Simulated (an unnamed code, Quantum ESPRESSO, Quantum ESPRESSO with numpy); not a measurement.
# Quantum ESPRESSO and the unnamed code on the carriers of GeCl2 (invented, CdI2 type), part 3 of 5

How far can the band-edge numbers of GeCl2 (invented, CdI2 type) be trusted? Compute them twice, with different programs.

Quantum ESPRESSO 7.5 and the unnamed code; DFT PBEsol, scalar-relativistic, plane waves, GBRV ultrasoft pseudopotentials (the session's first sound run).

So far. Step 2 (Ground state, Quantum ESPRESSO): At this level the gap is 2.34 eV on the k-mesh of the self-consistent run, which can miss the band edges. Step 4 (Effective masses, Quantum ESPRESSO): The refined gap is 2.342 eV, within a few meV of the value on the ground-state mesh.

## (5) Transport from the interpolated bands, Quantum ESPRESSO

The bands are interpolated by star functions and summed on a fine mesh. With rigid bands and one relaxation time τ, the Seebeck coefficient is free of τ and the conductivities scale with it.

This step: DFT PBEsol, scalar-relativistic, plane waves, GBRV ultrasoft pseudopotentials (Quantum ESPRESSO with numpy post-processing).

Numbers from this step:

```
hole density-of-states mass at 300 K     : 2.48 m_e, all valleys
electron density-of-states mass at 300 K : 0.725 m_e, all valleys; rough where light
gap used                                 : 2.342 eV
```

Mean of the diagonal. The Seebeck coefficient by n-type doping:

```
n-type doping (cm^-3)  300 K (μV/K)  600 K (μV/K)  900 K (μV/K)
               1.0e17          -647          -737          -784
               1.0e18          -449          -538          -586
               3.0e18          -356          -444          -491
               1.0e19          -256          -341          -388
               3.0e19          -171          -250          -294
               1.0e20         -93.7          -155          -195
               3.0e20         -40.4         -78.9          -112
               1.0e21           -14         -32.5         -64.2
```

Mean of the diagonal. The Seebeck coefficient by p-type doping:

```
p-type doping (cm^-3)  300 K (μV/K)  600 K (μV/K)  900 K (μV/K)
               1.0e17           825           984          1039
               1.0e18           627           786           841
               3.0e18           533           691           746
               1.0e19           430           587           642
               3.0e19           338           494           548
               1.0e20           245           392           445
               3.0e20           177           304           352
               1.0e21           136           217           252
```

Settings: bands on 18×18×8 points, 1514 star functions (5 a point), sums on 90×90×50; no shift of the gap.

## (6) Deformation potentials, Quantum ESPRESSO

Levels of different cells share no zero. Differences between bands need none; single edges are taken against the potential at the nuclei and a deep semicore band.

This step gave:

```
modulus for uniform scaling (Voigt)     : 13.2 GPa
conduction volume potential             : -1.62 eV, from the deepest semicore band
valence volume potential                : 0.24 eV, from the deepest semicore band
longitudinal constants                  : 41.7, 41.7, 4.4 GPa, along x, y and z of the run's Cartesian frame, ions relaxed
effective acoustic potentials           : 1.95, 1.07 eV, electrons and holes, as the scattering model takes them: the volume part, with a shear part where a uniaxial potential or b and d were obtained; below cubic symmetry the r.m.s. over the strain directions that were run, each counted once
bulk modulus                            : 4.1 GPa
volume deformation potential of the gap : -1.86 eV, dE_gap/dlnV
pressure coefficient of the gap         : -261.6 meV/GPa
```

Central differences at +-0.01; hydro per unit volume strain; mean over a degenerate set; potential at the nuclei: smooth potential under a Gaussian of 0.2 Å, mean over atoms; neither reference gives absolute potentials. Deformation, by row:

```
strain        band  point  kx (Å⁻¹)  ky (Å⁻¹)  kz (Å⁻¹)  dE/d(strain), from the electrostatic potential at the nuclei (eV)  the same from the deepest semicore band (eV)  lowest branch less the mean (eV)  highest branch less the mean (eV)
 hydro  conduction      A         0         0    -0.504                                                             -2.678                                         -1.62                                 -                                  -
 hydro     valence      H     0.544    -0.942    -0.504                                                             -0.818                                          0.24                                 -                                  -
    xx  conduction      A         0         0    -0.504                                                             -4.176                                        -2.731                                 -                                  -
    xx     valence      H     0.544    -0.942    -0.504                                                             -0.464                                          0.98                                 -                                  -
    zz  conduction      A         0         0    -0.504                                                              0.252                                         0.402                                 -                                  -
    zz     valence      H     0.544    -0.942    -0.504                                                             -1.294                                        -1.144                                 -                                  -
```

One per cent more volume, by uniform scaling, moves the gap of 2.34 eV by -19 meV.

## (7) Zone-centre phonons and dielectric response, Quantum ESPRESSO

Polar scattering is set by the two dielectric constants and the longitudinal optical modes, which linear response at the zone centre gives.

This step: DFT PBEsol, scalar-relativistic, plane waves, GBRV ultrasoft pseudopotentials (Quantum ESPRESSO 7.5).

ph.in reads:

```
phonons
&INPUTPH
  prefix = 'x'
  outdir = './tmp'
  fildyn = 'g.dyn'
  tr2_ph = 1.0d-16
  epsil  = .true.
/
0.000000000 0.000000000 0.000000000
```

scf.in reads:

```
&CONTROL
  calculation = 'scf'
  prefix      = 'x'
  outdir      = './tmp'
  pseudo_dir  = './pseudo'
  tprnfor     = .true.
  tstress     = .true.
/
&SYSTEM
  ibrav       = 0
  nat         = 3
  ntyp        = 2
  ecutwfc     = 45.0
  ecutrho     = 270.0
  occupations = 'fixed'
  nbnd        = 16
/
&ELECTRONS
  conv_thr         = 1.0d-12
  mixing_beta      = 0.7
  electron_maxstep = 100
/
ATOMIC_SPECIES
 Ge     72.6300  Ge.upf
 Cl     35.4500  Cl.upf
CELL_PARAMETERS angstrom
     3.851353676    0.000000000    0.000000000
    -1.925676838    3.335370122    0.000000000
     0.000000000    0.000000000    6.236632778
ATOMIC_POSITIONS crystal
 Ge     0.000000000   0.000000000   0.000000000
 Cl     0.333333333   0.666666667   0.235286238
 Cl     0.666666667   0.333333333   0.764713762
K_POINTS automatic
 9 9 4 0 0 0
```

Launch:

```bash
$ OMP_NUM_THREADS=1 mpirun -n 4 ph.x -nk 4 -in ph.in > ph.out
```

The program printed:

```text
[banner, memory and clock lines left out]
Program PHONON v.7.5

     ./tmp/x.save/

     IMPORTANT: XC functional enforced from input :
     Exchange-correlation= PBESOL
                           (   1   4  10   8   0   0   0)
     Any further DFT definition will be discarded
     Please, verify this is what you really want

     G-vector sticks info

     negative rho (up, down):  2.997E-02 0.000E+00
     Reading collected, re-writing distributed wavefunctions in ./tmp/

     Number and degeneracy of irreps per q-point
       N         xq(1)         xq(2)         xq(3)   N irreps
       1   0.000000000   0.000000000   0.000000000       6
        1   2   1   1   2   2

     Calculation of q =    0.0000000   0.0000000   0.0000000

     phonons

     bravais-lattice index     =            0
     lattice parameter (alat)  =       7.2780  a.u.
     unit-cell volume          =     540.6351 (a.u.)^3
     number of atoms/cell      =            3
     number of atomic types    =            2
     kinetic-energy cut-off    =      45.0000  Ry
     charge density cut-off    =     270.0000  Ry
     convergence threshold     =      1.0E-16
     beta                      =       0.7000
     number of iterations used =            4
     Exchange-correlation= PBESOL
                           (   1   4  10   8   0   0   0)

     celldm(1)=    7.27800  celldm(2)=    0.00000  celldm(3)=    0.00000
     celldm(4)=    0.00000  celldm(5)=    0.00000  celldm(6)=    0.00000

     crystal axes: (cart. coord. in units of alat)
               a(1) = (  1.0000  0.0000  0.0000 )
               a(2) = ( -0.5000  0.8660  0.0000 )
               a(3) = (  0.0000  0.0000  1.6193 )

     reciprocal axes: (cart. coord. in units 2 pi/alat)
               b(1) = (  1.0000  0.5774 -0.0000 )
               b(2) = (  0.0000  1.1547  0.0000 )
               b(3) = (  0.0000 -0.0000  0.6175 )

     Atoms inside the unit cell:

     Cartesian axes

     site n.  atom      mass           positions (alat units)
        1  Ge     72.6300   tau(    1) = (    0.00000    0.00000    0.00000  )
        2  Cl     35.4500   tau(    2) = (   -0.00000    0.57735    0.38101  )
        3  Cl     35.4500   tau(    3) = (    0.50000    0.28868    1.23833  )

     Computing dynamical matrix for
                    q = (   0.0000000   0.0000000   0.0000000 )

     13 Sym.Ops. (with q -> -q+G )

     G cutoff =  362.2668  (  40411 G-vectors)     FFT grid: ( 40, 40, 64)
     G cutoff =  241.5112  (  21951 G-vectors)  smooth grid: ( 32, 32, 54)
     number of k points=    43
                       cart. coord. in units 2pi/alat
        k(    1) = (   0.0000000   0.0000000   0.0000000), wk =   0.0061728
        k(    2) = (   0.0000000   0.0000000   0.1543843), wk =   0.0123457
        k(    3) = (   0.0000000   0.0000000  -0.3087687), wk =   0.0061728
        k(    4) = (   0.0000000   0.1283001   0.0000000), wk =   0.0370370
        k(    5) = (   0.0000000   0.1283001   0.1543843), wk =   0.0370370
        k(    6) = (   0.0000000   0.1283001  -0.3087687), wk =   0.0370370
        k(    7) = (   0.0000000   0.2566001   0.0000000), wk =   0.0370370
        k(    8) = (   0.0000000   0.2566001   0.1543843), wk =   0.0370370
        k(    9) = (   0.0000000   0.2566001  -0.3087687), wk =   0.0370370
        k(   10) = (   0.0000000   0.3849002   0.0000000), wk =   0.0370370
        k(   11) = (   0.0000000   0.3849002   0.1543843), wk =   0.0370370
        k(   12) = (   0.0000000   0.3849002  -0.3087687), wk =   0.0370370
        k(   13) = (   0.0000000   0.5132002   0.0000000), wk =   0.0370370
        k(   14) = (   0.0000000   0.5132002   0.1543843), wk =   0.0370370
        k(   15) = (   0.0000000   0.5132002  -0.3087687), wk =   0.0370370
        k(   16) = (   0.1111111   0.1924501   0.0000000), wk =   0.0370370
[...]
k(   36) = (   0.3333333   0.5773503  -0.3087687), wk =   0.0123457
        k(   37) = (   0.0000000   0.1283001  -0.1543843), wk =   0.0370370
        k(   38) = (   0.0000000   0.2566001  -0.1543843), wk =   0.0370370
        k(   39) = (   0.0000000   0.3849002  -0.1543843), wk =   0.0370370
        k(   40) = (   0.0000000   0.5132002  -0.1543843), wk =   0.0370370
        k(   41) = (  -0.1111111   0.3207501  -0.1543843), wk =   0.0740741
        k(   42) = (  -0.1111111   0.4490502  -0.1543843), wk =   0.0740741
        k(   43) = (  -0.2222222   0.5132002  -0.1543843), wk =   0.0740741

     PseudoPot. # 1 for Ge read from file:
     ./pseudo/Ge.upf
     Pseudo is Ultrasoft + core correction, Zval = 14.0
     Using radial grid of  873 points,  6 beta functions with:
                l(1) =   0
                l(2) =   0
                l(3) =   1
                l(4) =   1
                l(5) =   2
                l(6) =   2
     Q(r) pseudized with  8 coefficients,  rinner =    1.400   1.400   1.400
                                                       1.400   1.400

     PseudoPot. # 2 for Cl read from file:
     ./pseudo/Cl.upf
     Pseudo is Ultrasoft + core correction, Zval =  7.0
     Using radial grid of  909 points,  6 beta functions with:
                l(1) =   0
                l(2) =   0
                l(3) =   1
                l(4) =   1
                l(5) =   2
                l(6) =   2
     Q(r) pseudized with  8 coefficients,  rinner =    1.300   1.300   1.300
                                                       1.300   1.300

     Mode symmetry, D_3d (-3m)  point group:

     Electric field:
     Dielectric constant
     Born effective charges as d Force / d E

     Atomic displacements:
     There are    6 irreducible representations

     Representation     1      1 modes -  To be done

     Representation     2      2 modes -  To be done

     Representation     3      1 modes -  To be done

     Representation     4      1 modes -  To be done

     Representation     5      2 modes -  To be done

     Representation     6      2 modes -  To be done

     Alpha used in Ewald sum =   2.6000

     negative rho (up, down):  2.997E-02 0.000E+00

     Electric Fields Calculation

      thresh= 1.000E-02 alpha_mix =  0.700 |ddv_scf|^2 =  4.499E-06

      thresh= 2.121E-04 alpha_mix =  0.700 |ddv_scf|^2 =  1.190E-05

      thresh= 3.450E-04 alpha_mix =  0.700 |ddv_scf|^2 =  2.111E-08

      thresh= 1.453E-05 alpha_mix =  0.700 |ddv_scf|^2 =  1.069E-09

      thresh= 3.270E-06 alpha_mix =  0.700 |ddv_scf|^2 =  3.770E-11

      thresh= 6.140E-07 alpha_mix =  0.700 |ddv_scf|^2 =  1.826E-12

      thresh= 1.351E-07 alpha_mix =  0.700 |ddv_scf|^2 =  2.075E-13

      thresh= 4.556E-08 alpha_mix =  0.700 |ddv_scf|^2 =  4.976E-15

      thresh= 7.054E-09 alpha_mix =  0.700 |ddv_scf|^2 =  1.671E-16

      thresh= 1.293E-09 alpha_mix =  0.700 |ddv_scf|^2 =  2.634E-18

     End of electric fields calculation

          Dielectric constant in cartesian axis

          (       5.216343472       0.000000000       0.000000000 )
          (      -0.000000000       5.216343473       0.000000000 )
          (       0.000000000       0.000000000       3.133806828 )

          Effective charges (d Force / dE) in cartesian axis without acoustic sum rule applied (asr)

           atom    1  Ge    Mean Z*:        3.29655
      Ex  (        4.25683       -0.00000        0.00000 )
      Ey  (       -0.00000        4.25683        0.00000 )
      Ez  (        0.00000       -0.00000        1.37598 )
           atom    2  Cl    Mean Z*:       -1.64472
      Ex  (       -2.12485       -0.00000        0.00000 )
      Ey  (       -0.00000       -2.12485        0.00000 )
      Ez  (        0.00000        0.00000       -0.68447 )
           atom    3  Cl    Mean Z*:       -1.64472
      Ex  (       -2.12485       -0.00000        0.00000 )
      Ey  (        0.00000       -2.12485       -0.00000 )
      Ez  (       -0.00000       -0.00000       -0.68447 )

          Effective charges Sum: Mean:        0.00710
              0.00714       -0.00000        0.00000
             -0.00000        0.00714       -0.00000
              0.00000        0.00000        0.00703

          Effective charges (d Force / dE) in cartesian axis with asr applied:
           atom    1  Ge    Mean Z*:        3.29418
      E*x (        4.25445       -0.00000        0.00000 )
      E*y (       -0.00000        4.25445        0.00000 )
      E*z (        0.00000       -0.00000        1.37363 )
           atom    2  Cl    Mean Z*:       -1.64709
      E*x (       -2.12723        0.00000       -0.00000 )
      E*y (       -0.00000       -2.12723        0.00000 )
      E*z (        0.00000        0.00000       -0.68682 )
           atom    3  Cl    Mean Z*:       -1.64709
      E*x (       -2.12723       -0.00000       -0.00000 )
      E*y (        0.00000       -2.12723       -0.00000 )
      E*z (       -0.00000       -0.00000       -0.68682 )

     Representation #   1 mode #   1

     Self-consistent Calculation

      thresh= 1.000E-02 alpha_mix =  0.700 |ddv_scf|^2 =  1.981E-05

      thresh= 4.451E-04 alpha_mix =  0.700 |ddv_scf|^2 =  2.599E-05

      thresh= 5.098E-04 alpha_mix =  0.700 |ddv_scf|^2 =  6.955E-08

      thresh= 2.637E-05 alpha_mix =  0.700 |ddv_scf|^2 =  7.028E-10

      thresh= 2.651E-06 alpha_mix =  0.700 |ddv_scf|^2 =  3.761E-11

      thresh= 6.133E-07 alpha_mix =  0.700 |ddv_scf|^2 =  2.262E-13

[...]
End of self-consistent calculation

     Convergence has been achieved

     Representation #   2 modes #   2   3

     Self-consistent Calculation

[...]
End of self-consistent calculation

     Convergence has been achieved

     Representation #   3 mode #   4

     Self-consistent Calculation

[...]
End of self-consistent calculation

     Convergence has been achieved

     Representation #   4 mode #   5

     Self-consistent Calculation

[...]
End of self-consistent calculation

     Convergence has been achieved

     Representation #   5 modes #   6   7

     Self-consistent Calculation

[...]
End of self-consistent calculation

     Convergence has been achieved

     Representation #   6 modes #   8   9

     Self-consistent Calculation

      thresh= 1.000E-02 alpha_mix =  0.700 |ddv_scf|^2 =  3.701E-06

      thresh= 1.924E-04 alpha_mix =  0.700 |ddv_scf|^2 =  3.848E-07

      thresh= 6.204E-05 alpha_mix =  0.700 |ddv_scf|^2 =  4.738E-09

      thresh= 6.884E-06 alpha_mix =  0.700 |ddv_scf|^2 =  4.390E-10

      thresh= 2.095E-06 alpha_mix =  0.700 |ddv_scf|^2 =  2.704E-12

      thresh= 1.644E-07 alpha_mix =  0.700 |ddv_scf|^2 =  6.537E-14

      thresh= 2.557E-08 alpha_mix =  0.700 |ddv_scf|^2 =  1.453E-15

      thresh= 3.811E-09 alpha_mix =  0.700 |ddv_scf|^2 =  1.102E-17

     End of self-consistent calculation

     Convergence has been achieved

     Number of q in the star =    1
     List of q in the star:
          1   0.000000000   0.000000000   0.000000000

          Dielectric constant in cartesian axis

          (       5.216343472       0.000000000       0.000000000 )
          (      -0.000000000       5.216343473       0.000000000 )
          (       0.000000000       0.000000000       3.133806828 )

          Effective charges (d Force / dE) in cartesian axis without acoustic sum rule applied (asr)

           atom    1  Ge    Mean Z*:        3.29655
      Ex  (        4.25683       -0.00000        0.00000 )
      Ey  (       -0.00000        4.25683        0.00000 )
      Ez  (        0.00000       -0.00000        1.37598 )
           atom    2  Cl    Mean Z*:       -1.64472
      Ex  (       -2.12485       -0.00000        0.00000 )
      Ey  (       -0.00000       -2.12485        0.00000 )
      Ez  (        0.00000        0.00000       -0.68447 )
           atom    3  Cl    Mean Z*:       -1.64472
      Ex  (       -2.12485       -0.00000        0.00000 )
      Ey  (        0.00000       -2.12485       -0.00000 )
      Ez  (       -0.00000       -0.00000       -0.68447 )

          Effective charges Sum: Mean:        0.00710
              0.00714       -0.00000        0.00000
             -0.00000        0.00714       -0.00000
              0.00000        0.00000        0.00703

          Effective charges (d Force / dE) in cartesian axis with asr applied:
           atom    1  Ge    Mean Z*:        3.29418
      E*x (        4.25445       -0.00000        0.00000 )
      E*y (       -0.00000        4.25445        0.00000 )
      E*z (        0.00000       -0.00000        1.37363 )
           atom    2  Cl    Mean Z*:       -1.64709
      E*x (       -2.12723        0.00000       -0.00000 )
      E*y (       -0.00000       -2.12723        0.00000 )
      E*z (        0.00000        0.00000       -0.68682 )
           atom    3  Cl    Mean Z*:       -1.64709
      E*x (       -2.12723       -0.00000       -0.00000 )
      E*y (        0.00000       -2.12723       -0.00000 )
      E*z (       -0.00000       -0.00000       -0.68682 )

     Diagonalizing the dynamical matrix

     q = (    0.000000000   0.000000000   0.000000000 )

 **************************************************************************
     freq (    1) =      -0.717985 [THz] =     -23.949413 [cm-1]
     freq (    2) =      -0.717985 [THz] =     -23.949413 [cm-1]
     freq (    3) =      -0.650625 [THz] =     -21.702513 [cm-1]
     freq (    4) =       1.473937 [THz] =      49.165248 [cm-1]
     freq (    5) =       1.473937 [THz] =      49.165248 [cm-1]
     freq (    6) =       4.777484 [THz] =     159.359704 [cm-1]
     freq (    7) =       4.777484 [THz] =     159.359704 [cm-1]
     freq (    8) =       5.927286 [THz] =     197.712964 [cm-1]
     freq (    9) =       7.115754 [THz] =     237.356012 [cm-1]
 **************************************************************************

     Mode symmetry, D_3d (-3m)  point group:

     freq (   1-   2) =        -23.9  [cm-1]   --> E_u  L_3'       I
     freq (   3-   3) =        -21.7  [cm-1]   --> A_2u L_2'       I
     freq (   4-   5) =         49.2  [cm-1]   --> E_u  L_3'       I
     freq (   6-   7) =        159.4  [cm-1]   --> E_g  L_3        R
     freq (   8-   8) =        197.7  [cm-1]   --> A_1g L_1        R
     freq (   9-   9) =        237.4  [cm-1]   --> A_2u L_2'       I
```

ε∞:

```
5.22 0.00 0.00
0.00 5.22 0.00
0.00 0.00 3.13
```

Born charge (rows field, columns displacement), before the sum rule (e), principal values of the symmetric part by kind of site:

```
atom  atoms with these values    low  middle   high   mean
 Ge1                        1   1.38    4.26   4.26   3.30
 Cl2                        2  -2.12   -2.12  -0.68  -1.64
```

In full for Cl2:

```
-2.12  0.00  0.00
 0.00 -2.12  0.00
 0.00  0.00 -0.68
```

Normalised displacements of the dynamical-matrix file; no sum rule. Modes at Γ, with each element's share of the kinetic energy (negative means imaginary):

```
mode  frequency (cm⁻¹)     symmetry  Ge %  Cl %
   1             -23.9   E_u L_3' I    66    34
   2             -23.9   E_u L_3' I    66    34
   3             -21.7  A_2u L_2' I    51    49
   4              49.2   E_u L_3' I    34    66
   5              49.2   E_u L_3' I    34    66
   6             159.4    E_g L_3 R     0   100
   7             159.4    E_g L_3 R     0   100
   8             197.7   A_1g L_1 R     0   100
   9             237.4  A_2u L_2' I    49    51
```

Displacements in mode 1 (-23.9 cm⁻¹), the largest set to 1:
```
Ge1 0.00 1.00 0.00
Cl2 0.00 0.72 0.00
Cl3 0.00 0.72 0.00
```

Displacements in mode 8 (197.7 cm⁻¹), the largest set to 1:
```
Ge1  0.00  0.00  0.00
Cl2  0.00  0.00  1.00
Cl3  0.00  0.00 -1.00
```

The three lowest modes stand at up to 24 cm⁻¹ in size, where pure translations would give zero.

[end of part 3 of 5]

[Launcher and loader lines and one remark on files are left out of these logs.]

[Logs are printed without paths, hosts, clocks, repeated set-up lines and the standing remarks that a program may print on its own settings, such as how far it seeks lower states.]

[Hosts, paths, dates, database ids (printed as entryN), source tags and the programs' standing remarks are cut or masked in the printed files.]
